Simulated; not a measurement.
**What do other settings change for random diamond-structure alloy of Si and Ge (64 atoms)?**

The cell holds 64 atoms: 33 Si and 31 Ge. Cell: a = 11.082 Å, b = 11.082 Å, c = 11.082 Å, α = 90.0°, β = 90.0°, γ = 90.0°. It derives from Si (diamond-structure) and Ge, repeated 2×2×2. Diamond-structure Si, 2 x 2 x 2 conventional cells, 31 of 64 Si sites given to Ge at random (x = 0.484), lattice by Vegard's rule (a = 5.541 Å); minimised with a classical potential.

Geometry: as built.

Reference run: Kohn-Sham DFT, PBE, PAW (set soft_2), plane waves, cutoff 420 eV, Γ point, gaussian smearing of 0.025 eV.

- r.m.s. force component: 0.05693 eV/Å
- pressure: 2.899 GPa
- gap (highest filled to lowest empty level): 0.4241 eV
- SCF cycles: 8
- time: 16 s on 4 threads of Arm Neoverse V2, shared host

Q: Estimate how much each variant changes the results, and its time and memory.
- dispersion D4
- support functions low
- JTH PAW set (1080 eV)
- cutoff 350 eV

Each row is set against the plane-wave reference (Kohn-Sham DFT, PBE, PAW (set soft_2), plane waves; r.m.s. force component 0.0569 eV/Å). Energies are set beside the reference only for runs with its functional, potentials and electron count. The program adds a Pulay correction for the finite basis to its stress, so pressure follows the cutoff otherwise than in a code without one. Times are for 4 threads of Arm Neoverse V2, shared host. The reference's time includes ELF and grids, which some other runs skip.

| run | Δ force, r.m.s. (meV/Å) | share of r.m.s. force (%) | Δ energy (meV/atom) | Δ pressure (GPa) | Δ gap (eV) | cycles | time | host memory (GiB) |
| --- | --- | --- | --- | --- | --- | --- | --- | --- |
| reference | - | - | - | - | - | 8 | 16 s | 1.6 |
| dispersion D4 | 2.33 | 4.09 | - | -2.44 | 0 | 8 | 15 s | 1.6 |
| support functions low | 0.196 | 0.344 | -0.760 | 0.0064 | -1.0e-4 | 11 | 1.8 min | 2.5 |
| JTH PAW set (1080 eV) | 5.46 | 9.58 | - | 0.0143 | 0.0069 | 10 | 66 s | 7.4 |
| cutoff 350 eV | 0.407 | 0.716 | 6.44 | 0.0299 | -5.0e-4 | 8 | 12 s | 1.3 |

Among the changes of functional, dispersion, potentials or spin set against this reference, JTH PAW set (1080 eV) moves the forces most, by 5.5 meV/Å r.m.s. (9.6 %). Among numerical settings the force difference runs from 0.20 meV/Å (support functions low) to 0.41 meV/Å (cutoff 350 eV). At 64 atoms the run with support functions low takes roughly 6.7 times the time of plane waves (whose run also made extra analyses, so the like-for-like ratio is larger), in 11 SCF cycles against 8. Differences between support functions and plane waves include what basis error the plane-wave run still has. 

[Hosts, paths, dates, database ids (printed as entryN), source tags and the programs' standing remarks are cut or masked in the printed files.]
